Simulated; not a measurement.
# How the conductance of TiC/MgO/NbN changes with thickness, part 5 of 7

How fast does the current through TiC/MgO/NbN fall with each added layer? The lower electrode is TiC rock salt(111), the upper one NbN rock salt(111); the barrier is MgO rock salt(111) (O and Mg faces). In the first transport cell, after relaxation, the nearest pair of electrode and barrier is C–O at 1.33 Å, along the normal, at the lower face and Nb–Mg at 3.12 Å, at a slant, at the upper one. All share a net of side 3.033 Å, which strains the lower electrode by -0.9 %, the upper one by -3.0 % and the barrier by +0.9 %, against typed lattice constants near PBE's. The first steps treat the bulk electrodes alone.

PBE DFT, plane waves, PAW files (the session's first sound run).

So far, transmission at the Fermi level (a spin, zone mean): step 5 (transmission over a wide range of energy) 4.7e-5; step 6 (conductance, atomic planes in the barrier 4, gap between the electrodes 7.53 Å) 6.3e-4; step 7 (conductance on a fine mesh, 36 atoms) 7.2e-5. Also channels of the lower lead: step 5 0.354; step 7 0.31.

**8. Conductance, atomic planes in the barrier 8, gap between the electrodes 12.42 Å**

Level of this step: PBE DFT, plane waves, PAW files; ballistic transmission by layer matching between semi-infinite leads.

System of this step: TiC/MgO/NbN. The cell holds 38 atoms: 8 C, 7 Ti, 4 O, 4 Mg, 8 Nb and 7 N. Its edges and angles: a = 3.033 Å, b = 3.033 Å, c = 62.804 Å, α = 90.0°, β = 90.0°, γ = 120.0°. Regions: left electrode, 15 atoms (8 C and 7 Ti); barrier, 8 atoms (4 O and 4 Mg); right electrode, 15 atoms (8 Nb and 7 N). Vacuum lies along c.

Barrier layers are added or taken out in the middle, and the relaxed faces stay.

File input.yaml:

```yaml
crystal:
  lattice:
    - [3.033, 0.0, 0.0]
    - [-1.5165, 2.6266550497, 0.0]
    - [0.0, 0.0, 62.8036355321]
  atoms:
    - { symbol: C, position: [0.66666667, 0.33333333, 0.1114585157] }
    - { symbol: Ti, position: [0.0, 0.0, 0.1314921605] }
    - { symbol: C, position: [0.33333333, 0.66666667, 0.1515258052] }
    - { symbol: Ti, position: [0.66666667, 0.33333333, 0.1715594499] }
    - { symbol: C, position: [0.0, 0.0, 0.1915930946] }
    - { symbol: Ti, position: [0.33333333, 0.66666667, 0.2116267393] }
    - { symbol: C, position: [0.66666667, 0.33333333, 0.231660384] }
    - { symbol: Ti, position: [0.0, 0.0, 0.2516940287] }
    - { symbol: C, position: [0.33333333, 0.66666667, 0.2717276734] }
    - { symbol: Ti, position: [0.66666667, 0.33333333, 0.2917613181] }
    - { symbol: C, position: [0.0, 0.0, 0.3117949628] }
    - { symbol: Ti, position: [0.33333333, 0.66666667, 0.3318286075] }
    - { symbol: C, position: [0.66666667, 0.33333333, 0.3518622522] }
    - { symbol: Ti, position: [0.0, 0.0, 0.3718958969] }
    - { symbol: C, position: [0.33333333, 0.66666667, 0.3956241678] }
    - { symbol: O, position: [0.33333333, 0.66666667, 0.416814287] }
    - { symbol: Mg, position: [0.66666667, 0.33333333, 0.4346132725] }
    - { symbol: O, position: [0.0, 0.0, 0.4537481911] }
    - { symbol: Mg, position: [0.33333333, 0.66666667, 0.4738157731] }
    - { symbol: O, position: [0.66666667, 0.33333333, 0.4927397499] }
    - { symbol: Mg, position: [0.0, 0.0, 0.5128073318] }
    - { symbol: O, position: [0.33333333, 0.66666667, 0.5317313086] }
    - { symbol: Mg, position: [0.66666667, 0.33333333, 0.5523393954] }
    - { symbol: Nb, position: [0.0, 0.0, 0.5934333284] }
    - { symbol: "N", position: [0.33333333, 0.66666667, 0.6138434027] }
    - { symbol: Nb, position: [0.66666667, 0.33333333, 0.6349740243] }
    - { symbol: "N", position: [0.0, 0.0, 0.656104646] }
    - { symbol: Nb, position: [0.33333333, 0.66666667, 0.6772352676] }
    - { symbol: "N", position: [0.66666667, 0.33333333, 0.6983658893] }
    - { symbol: Nb, position: [0.0, 0.0, 0.719496511] }
    - { symbol: "N", position: [0.33333333, 0.66666667, 0.7406271326] }
    - { symbol: Nb, position: [0.66666667, 0.33333333, 0.7617577543] }
    - { symbol: "N", position: [0.0, 0.0, 0.7828883759] }
    - { symbol: Nb, position: [0.33333333, 0.66666667, 0.8040189976] }
    - { symbol: "N", position: [0.66666667, 0.33333333, 0.8251496193] }
    - { symbol: Nb, position: [0.0, 0.0, 0.8462802409] }
    - { symbol: "N", position: [0.33333333, 0.66666667, 0.8674108626] }
    - { symbol: Nb, position: [0.66666667, 0.33333333, 0.8885414843] }
kpoints:
  mp_grid: { grid: [12, 12, 1] }
scf:
  occupations: { method: fermi_dirac, width: 0.1 }
  max_iter: 150
hamiltonian:
  xc: pbe
output:
  transmission:
    kmesh: [30, 30]
    e_range: [-0.26, 0.27]
    de: 0.0375
    leads: [[6, 8], [30, 32]]
```

Command:

```bash
$ dft run input.yaml --threads 4 --pin off --max-ram 12288MiB --backend cpu --events-out ev --progress --plain --runs-dir out
```

Numbers of over 12 decimals in the logs are rounded to 6 here.

Log:

```text
[...]
Crystal: 38 atoms, lattice volume = 500.334 Å³
Basis set: ecut = 420 eV, 9665 PW (Γ)
Bands: 198, of which v1, the nominal top of the filled ones, is band 160 counted from 1 (159 counted from 0)
Symmetry: 6 space group operations
[...]
k-points: 19 of 144 (time reversal used)
[...]
channels       : 3.100000e-1 a spin
[...]
slowest decay  : 0.0219 /Å at (0.3000, 0.0667)
[...]
filled         : 13.4 meV under the level at which it is neutral
    channels       : 1.606667e0 a spin
[...]
slowest decay  : 0.0122 /Å at (0.2333, 0.2333)
  junction   : crystal 0 to crystal 1, 15.71 to 45.03 Å
    transmission   : 6.858175e-6 a spin
[...]
resistance     : 1.4060e2 Ω µm² beyond half of each lead's own
[key lines of the parts left out:]
SCF converged after 13 iterations
Free energy (F): -68603.556693 eV
Fermi energy:    11.626299 eV
```

Run time: 3.6 min. Hardware: 4 threads of Arm Neoverse V1, shared host; peak memory 3 GiB.

One spin. The transmission, zone mean by energy, zero at the Fermi level:

```
energy (eV)  transmission, zone mean
     -0.260                   3.4e-6
     -0.223                   3.3e-6
     -0.185                   4.5e-6
     -0.147                   5.3e-6
     -0.110                   5.4e-6
     -0.072                   5.8e-6
     -0.035                   6.5e-6
      0.003                   6.9e-6
      0.040                   8.6e-6
      0.077                   8.8e-6
      0.115                   9.8e-6
      0.152                   1.0e-5
      0.190                   1.0e-5
      0.228                   9.7e-6
      0.265                   1.0e-5
```

G = 7.1e9 S/m² (1/G = 141 Ω µm²), 0.097 times the step before of this kind. The largest error estimate is 36 %, from the leads' potential steps. In the worse lead the potential repeats within 33 meV, which the program flags as too much for a lead, so G carries that doubt.

**9. Conductance on a fine mesh, atomic planes in the barrier 12, gap between the electrodes 17.32 Å**

System of this step: TiC/MgO/NbN. The cell holds 42 atoms: 8 C, 7 Ti, 6 O, 6 Mg, 8 Nb and 7 N. Cell: a = 3.033 Å, b = 3.033 Å, c = 67.701 Å, α = 90.0°, β = 90.0°, γ = 120.0°. Regions: left electrode, 15 atoms (8 C and 7 Ti); barrier, 12 atoms (6 O and 6 Mg); right electrode, 15 atoms (8 Nb and 7 N). Vacuum lies along c.

Barrier layers are added or taken out in the middle, and the relaxed faces stay.

File input.yaml:

```yaml
crystal:
  lattice:
    - [3.033, 0.0, 0.0]
    - [-1.5165, 2.6266550497, 0.0]
    - [0.0, 0.0, 67.7012588214]
  atoms:
    - { symbol: C, position: [0.66666667, 0.33333333, 0.1033954187] }
    - { symbol: Ti, position: [0.0, 0.0, 0.1219797957] }
    - { symbol: C, position: [0.33333333, 0.66666667, 0.1405641728] }
    - { symbol: Ti, position: [0.66666667, 0.33333333, 0.1591485498] }
    - { symbol: C, position: [0.0, 0.0, 0.1777329268] }
    - { symbol: Ti, position: [0.33333333, 0.66666667, 0.1963173039] }
    - { symbol: C, position: [0.66666667, 0.33333333, 0.2149016809] }
    - { symbol: Ti, position: [0.0, 0.0, 0.233486058] }
    - { symbol: C, position: [0.33333333, 0.66666667, 0.252070435] }
    - { symbol: Ti, position: [0.66666667, 0.33333333, 0.2706548121] }
    - { symbol: C, position: [0.0, 0.0, 0.2892391891] }
    - { symbol: Ti, position: [0.33333333, 0.66666667, 0.3078235661] }
    - { symbol: C, position: [0.66666667, 0.33333333, 0.3264079432] }
    - { symbol: Ti, position: [0.0, 0.0, 0.3449923202] }
    - { symbol: C, position: [0.33333333, 0.66666667, 0.367004048] }
    - { symbol: O, position: [0.33333333, 0.66666667, 0.3866612382] }
    - { symbol: Mg, position: [0.66666667, 0.33333333, 0.4031726151] }
    - { symbol: O, position: [0.0, 0.0, 0.4209232814] }
    - { symbol: Mg, position: [0.33333333, 0.66666667, 0.4395391406] }
    - { symbol: O, position: [0.66666667, 0.33333333, 0.457094125] }
    - { symbol: Mg, position: [0.0, 0.0, 0.4757099842] }
    - { symbol: O, position: [0.33333333, 0.66666667, 0.4932649686] }
    - { symbol: Mg, position: [0.66666667, 0.33333333, 0.5118808278] }
    - { symbol: O, position: [0.0, 0.0, 0.5294358122] }
    - { symbol: Mg, position: [0.33333333, 0.66666667, 0.5480516714] }
    - { symbol: O, position: [0.66666667, 0.33333333, 0.5656066558] }
    - { symbol: Mg, position: [0.0, 0.0, 0.5847239189] }
    - { symbol: Nb, position: [0.33333333, 0.66666667, 0.6228450474] }
    - { symbol: "N", position: [0.66666667, 0.33333333, 0.6417786224] }
    - { symbol: Nb, position: [0.0, 0.0, 0.6613806193] }
    - { symbol: "N", position: [0.33333333, 0.66666667, 0.6809826161] }
    - { symbol: Nb, position: [0.66666667, 0.33333333, 0.700584613] }
    - { symbol: "N", position: [0.0, 0.0, 0.7201866098] }
    - { symbol: Nb, position: [0.33333333, 0.66666667, 0.7397886066] }
    - { symbol: "N", position: [0.66666667, 0.33333333, 0.7593906035] }
    - { symbol: Nb, position: [0.0, 0.0, 0.7789926003] }
    - { symbol: "N", position: [0.33333333, 0.66666667, 0.7985945971] }
    - { symbol: Nb, position: [0.66666667, 0.33333333, 0.818196594] }
    - { symbol: "N", position: [0.0, 0.0, 0.8377985908] }
    - { symbol: Nb, position: [0.33333333, 0.66666667, 0.8574005877] }
    - { symbol: "N", position: [0.66666667, 0.33333333, 0.8770025845] }
    - { symbol: Nb, position: [0.0, 0.0, 0.8966045813] }
kpoints:
  mp_grid: { grid: [12, 12, 1] }
scf:
  occupations: { method: fermi_dirac, width: 0.1 }
  max_iter: 150
hamiltonian:
  xc: pbe
output:
  transmission:
    kmesh: [30, 30]
    e_range: [-0.26, 0.27]
    de: 0.0375
    leads: [[6, 8], [34, 36]]
```

Log:

```text
[...]
Crystal: 42 atoms, lattice volume = 539.352 Å³
Basis set: ecut = 420 eV, 10427 PW (Γ)
Bands: 218, of which v1, the nominal top of the filled ones, is band 176 counted from 1 (175 counted from 0)
Symmetry: 6 space group operations
[...]
k-points: 19 of 144 (time reversal used)
[...]
channels       : 3.100000e-1 a spin
[...]
slowest decay  : 0.0219 /Å at (0.3000, 0.0667)
[...]
filled         : 13.4 meV under the level at which it is neutral
    channels       : 1.606667e0 a spin
[...]
slowest decay  : 0.0122 /Å at (0.2333, 0.2333)
  junction   : crystal 0 to crystal 1, 15.71 to 49.93 Å
    transmission   : 2.464904e-7 a spin
[...]
resistance     : 4.0201e3 Ω µm² beyond half of each lead's own
[key lines of the parts left out:]
SCF converged after 13 iterations
Free energy (F): -73591.822520 eV
Fermi energy:    11.579773 eV
```

It took 4.2 min on 4 threads; peak memory 3.5 GiB.

G = 2.5e8 S/m² (1/G = 4020 Ω µm²), 0.035 times the step before of this kind. The largest error estimate is 31 %, from the mesh across the current. In the worse lead the potential repeats within 33 meV, which the program flags as too much for a lead, so G carries that doubt.

**10. Conductance on a fine mesh, atomic planes in the barrier 14, gap between the electrodes 19.77 Å**

System of this step: TiC/MgO/NbN. The cell holds 44 atoms: 8 C, 7 Ti, 7 O, 7 Mg, 8 Nb and 7 N. Its edges and angles: a = 3.033 Å, b = 3.033 Å, c = 70.150 Å, α = 90.0°, β = 90.0°, γ = 120.0°. Regions: left electrode, 15 atoms (8 C and 7 Ti); barrier, 14 atoms (7 O and 7 Mg); right electrode, 15 atoms (8 Nb and 7 N). Vacuum lies along c.

Barrier layers are added or taken out in the middle, and the relaxed faces stay.

File input.yaml:

```yaml
crystal:
  lattice:
    - [3.033, 0.0, 0.0]
    - [-1.5165, 2.6266550497, 0.0]
    - [0.0, 0.0, 70.1500704661]
  atoms:
    - { symbol: C, position: [0.66666667, 0.33333333, 0.0997860723] }
    - { symbol: Ti, position: [0.0, 0.0, 0.1177217024] }
    - { symbol: C, position: [0.33333333, 0.66666667, 0.1356573326] }
    - { symbol: Ti, position: [0.66666667, 0.33333333, 0.1535929628] }
    - { symbol: C, position: [0.0, 0.0, 0.1715285929] }
    - { symbol: Ti, position: [0.33333333, 0.66666667, 0.1894642231] }
    - { symbol: C, position: [0.66666667, 0.33333333, 0.2073998533] }
    - { symbol: Ti, position: [0.0, 0.0, 0.2253354834] }
    - { symbol: C, position: [0.33333333, 0.66666667, 0.2432711136] }
    - { symbol: Ti, position: [0.66666667, 0.33333333, 0.2612067438] }
    - { symbol: C, position: [0.0, 0.0, 0.279142374] }
    - { symbol: Ti, position: [0.33333333, 0.66666667, 0.2970780041] }
    - { symbol: C, position: [0.66666667, 0.33333333, 0.3150136343] }
    - { symbol: Ti, position: [0.0, 0.0, 0.3329492645] }
    - { symbol: C, position: [0.33333333, 0.66666667, 0.3541926027] }
    - { symbol: O, position: [0.33333333, 0.66666667, 0.3731635961] }
    - { symbol: Mg, position: [0.66666667, 0.33333333, 0.3890985908] }
    - { symbol: O, position: [0.0, 0.0, 0.4062296136] }
    - { symbol: Mg, position: [0.33333333, 0.66666667, 0.4241956269] }
    - { symbol: O, position: [0.66666667, 0.33333333, 0.4411377987] }
    - { symbol: Mg, position: [0.0, 0.0, 0.459103812] }
    - { symbol: O, position: [0.33333333, 0.66666667, 0.4760459838] }
    - { symbol: Mg, position: [0.66666667, 0.33333333, 0.4940119971] }
    - { symbol: O, position: [0.0, 0.0, 0.5109541689] }
    - { symbol: Mg, position: [0.33333333, 0.66666667, 0.5289201822] }
    - { symbol: O, position: [0.66666667, 0.33333333, 0.545862354] }
    - { symbol: Mg, position: [0.0, 0.0, 0.5638283673] }
    - { symbol: O, position: [0.33333333, 0.66666667, 0.5807705391] }
    - { symbol: Mg, position: [0.66666667, 0.33333333, 0.5992204532] }
    - { symbol: Nb, position: [0.0, 0.0, 0.6360108423] }
    - { symbol: "N", position: [0.33333333, 0.66666667, 0.6542834806] }
    - { symbol: Nb, position: [0.66666667, 0.33333333, 0.6732012073] }
    - { symbol: "N", position: [0.0, 0.0, 0.692118934] }
    - { symbol: Nb, position: [0.33333333, 0.66666667, 0.7110366607] }
    - { symbol: "N", position: [0.66666667, 0.33333333, 0.7299543874] }
    - { symbol: Nb, position: [0.0, 0.0, 0.7488721141] }
    - { symbol: "N", position: [0.33333333, 0.66666667, 0.7677898408] }
    - { symbol: Nb, position: [0.66666667, 0.33333333, 0.7867075675] }
    - { symbol: "N", position: [0.0, 0.0, 0.8056252942] }
    - { symbol: Nb, position: [0.33333333, 0.66666667, 0.8245430209] }
    - { symbol: "N", position: [0.66666667, 0.33333333, 0.8434607476] }
    - { symbol: Nb, position: [0.0, 0.0, 0.8623784743] }
    - { symbol: "N", position: [0.33333333, 0.66666667, 0.881296201] }
    - { symbol: Nb, position: [0.66666667, 0.33333333, 0.9002139277] }
kpoints:
  mp_grid: { grid: [12, 12, 1] }
scf:
  occupations: { method: fermi_dirac, width: 0.1 }
  max_iter: 150
hamiltonian:
  xc: pbe
output:
  transmission:
    kmesh: [30, 30]
    e_range: [-0.26, 0.27]
    de: 0.0375
    leads: [[6, 8], [36, 38]]
```

Log:

```text
[...]
Crystal: 44 atoms, lattice volume = 558.861 Å³
Basis set: ecut = 420 eV, 10783 PW (Γ)
Bands: 228, of which v1, the nominal top of the filled ones, is band 184 counted from 1 (183 counted from 0)
Symmetry: 6 space group operations
[...]
k-points: 19 of 144 (time reversal used)
[...]
channels       : 3.033333e-1 a spin
[...]
slowest decay  : 0.0053 /Å at (0.1667, 0.0000)
[...]
filled         : 13.4 meV under the level at which it is neutral
    channels       : 1.606667e0 a spin
[...]
slowest decay  : 0.0122 /Å at (0.2333, 0.2333)
  junction   : crystal 0 to crystal 1, 15.91 to 52.38 Å
    transmission   : 5.870936e-8 a spin
[...]
resistance     : 1.6821e4 Ω µm² beyond half of each lead's own
[key lines of the parts left out:]
SCF converged after 13 iterations
Free energy (F): -76085.955279 eV
Fermi energy:    11.558986 eV
```

Run time: 4.6 min. Hardware: 4 threads; peak memory 3.7 GiB.

One spin. The transmission, zone mean by energy, zero at the Fermi level:

```csv
energy (eV),"transmission, zone mean"
-0.260,2.2e-8
-0.223,2.4e-8
-0.185,2.7e-8
-0.147,3.1e-8
-0.110,3.6e-8
-0.072,4.2e-8
-0.035,4.9e-8
0.003,5.9e-8
0.040,7.2e-8
0.077,9.1e-8
0.115,1.2e-7
0.152,1.5e-7
0.190,1.6e-7
0.228,1.6e-7
0.265,1.9e-7
```

G = 5.9e7 S/m² (1/G = 16821 Ω µm²), 0.24 times the step before of this kind. The largest error estimate is 36 %, from the mesh across the current. In the worse lead the potential repeats within 33 meV, which the program flags as too much for a lead, so G carries that doubt.

**11. Conductance, atomic planes in the barrier 16, gap between the electrodes 22.22 Å**

System of this step: TiC/MgO/NbN. The cell holds 46 atoms: 8 C, 7 Ti, 8 O, 8 Mg, 8 Nb and 7 N. Cell: a = 3.033 Å, b = 3.033 Å, c = 72.599 Å, α = 90.0°, β = 90.0°, γ = 120.0°. Regions: left electrode, 15 atoms (8 C and 7 Ti); barrier, 16 atoms (8 O and 8 Mg); right electrode, 15 atoms (8 Nb and 7 N). Vacuum lies along c.

Barrier layers are added or taken out in the middle, and the relaxed faces stay.

File input.yaml:

```yaml
crystal:
  lattice:
    - [3.033, 0.0, 0.0]
    - [-1.5165, 2.6266550497, 0.0]
    - [0.0, 0.0, 72.5988821107]
  atoms:
    - { symbol: C, position: [0.66666667, 0.33333333, 0.0964202175] }
    - { symbol: Ti, position: [0.0, 0.0, 0.1137508661] }
    - { symbol: C, position: [0.33333333, 0.66666667, 0.1310815148] }
    - { symbol: Ti, position: [0.66666667, 0.33333333, 0.1484121635] }
    - { symbol: C, position: [0.0, 0.0, 0.1657428122] }
    - { symbol: Ti, position: [0.33333333, 0.66666667, 0.1830734608] }
    - { symbol: C, position: [0.66666667, 0.33333333, 0.2004041095] }
    - { symbol: Ti, position: [0.0, 0.0, 0.2177347582] }
    - { symbol: C, position: [0.33333333, 0.66666667, 0.2350654069] }
    - { symbol: Ti, position: [0.66666667, 0.33333333, 0.2523960556] }
    - { symbol: C, position: [0.0, 0.0, 0.2697267042] }
    - { symbol: Ti, position: [0.33333333, 0.66666667, 0.2870573529] }
    - { symbol: C, position: [0.66666667, 0.33333333, 0.3043880016] }
    - { symbol: Ti, position: [0.0, 0.0, 0.3217186503] }
    - { symbol: C, position: [0.33333333, 0.66666667, 0.3422454357] }
    - { symbol: O, position: [0.33333333, 0.66666667, 0.3605765241] }
    - { symbol: Mg, position: [0.66666667, 0.33333333, 0.3759740201] }
    - { symbol: O, position: [0.0, 0.0, 0.3925272014] }
    - { symbol: Mg, position: [0.33333333, 0.66666667, 0.4098872084] }
    - { symbol: O, position: [0.66666667, 0.33333333, 0.4262579087] }
    - { symbol: Mg, position: [0.0, 0.0, 0.4436179157] }
    - { symbol: O, position: [0.33333333, 0.66666667, 0.459988616] }
    - { symbol: Mg, position: [0.66666667, 0.33333333, 0.477348623] }
    - { symbol: O, position: [0.0, 0.0, 0.4937193233] }
    - { symbol: Mg, position: [0.33333333, 0.66666667, 0.5110793304] }
    - { symbol: O, position: [0.66666667, 0.33333333, 0.5274500307] }
    - { symbol: Mg, position: [0.0, 0.0, 0.5448100377] }
    - { symbol: O, position: [0.33333333, 0.66666667, 0.561180738] }
    - { symbol: Mg, position: [0.66666667, 0.33333333, 0.578540745] }
    - { symbol: O, position: [0.0, 0.0, 0.5949114453] }
    - { symbol: Mg, position: [0.33333333, 0.66666667, 0.6127390308] }
    - { symbol: Nb, position: [0.66666667, 0.33333333, 0.648288454] }
    - { symbol: "N", position: [0.0, 0.0, 0.6659447433] }
    - { symbol: Nb, position: [0.33333333, 0.66666667, 0.6842243617] }
    - { symbol: "N", position: [0.66666667, 0.33333333, 0.7025039801] }
    - { symbol: Nb, position: [0.0, 0.0, 0.7207835985] }
    - { symbol: "N", position: [0.33333333, 0.66666667, 0.7390632169] }
    - { symbol: Nb, position: [0.66666667, 0.33333333, 0.7573428353] }
    - { symbol: "N", position: [0.0, 0.0, 0.7756224537] }
    - { symbol: Nb, position: [0.33333333, 0.66666667, 0.7939020721] }
    - { symbol: "N", position: [0.66666667, 0.33333333, 0.8121816905] }
    - { symbol: Nb, position: [0.0, 0.0, 0.8304613089] }
    - { symbol: "N", position: [0.33333333, 0.66666667, 0.8487409273] }
    - { symbol: Nb, position: [0.66666667, 0.33333333, 0.8670205457] }
    - { symbol: "N", position: [0.0, 0.0, 0.8853001641] }
    - { symbol: Nb, position: [0.33333333, 0.66666667, 0.9035797825] }
kpoints:
  mp_grid: { grid: [12, 12, 1] }
scf:
  occupations: { method: fermi_dirac, width: 0.1 }
  max_iter: 150
hamiltonian:
  xc: pbe
output:
  transmission:
    kmesh: [30, 30]
    e_range: [-0.26, 0.27]
    de: 0.0375
    leads: [[6, 8], [38, 40]]
```

Log:

```text
[...]
Crystal: 46 atoms, lattice volume = 578.370 Å³
Basis set: ecut = 420 eV, 11175 PW (Γ)
Bands: 238, of which v1, the nominal top of the filled ones, is band 192 counted from 1 (191 counted from 0)
Symmetry: 6 space group operations
[...]
k-points: 19 of 144 (time reversal used)
[...]
channels       : 3.100000e-1 a spin
[...]
slowest decay  : 0.0218 /Å at (0.3000, 0.0667)
[...]
filled         : 13.4 meV under the level at which it is neutral
    channels       : 1.606667e0 a spin
[...]
slowest decay  : 0.0122 /Å at (0.2333, 0.2333)
  junction   : crystal 0 to crystal 1, 15.71 to 54.83 Å
    transmission   : 1.460765e-8 a spin
[...]
resistance     : 6.7323e4 Ω µm² beyond half of each lead's own
[key lines of the parts left out:]
SCF converged after 13 iterations
Free energy (F): -78580.088615 eV
Fermi energy:    11.539603 eV
```

Wall time 5.4 min (4 threads); peak memory 4 GiB.

G = 1.5e7 S/m² (1/G = 67322 Ω µm²), 0.25 times the step before of this kind. The largest error estimate is 39 %, from the mesh across the current. In the worse lead the potential repeats within 33 meV, which the program flags as too much for a lead, so G carries that doubt.

[end of part 5 of 7]

[Logs are printed without paths, hosts, clocks, repeated set-up lines and the standing remarks that a program may print on its own settings, such as how far it seeks lower states.]

[Hosts, paths, dates, database ids (printed as entryN), source tags and the programs' standing remarks are cut or masked in the printed files.]
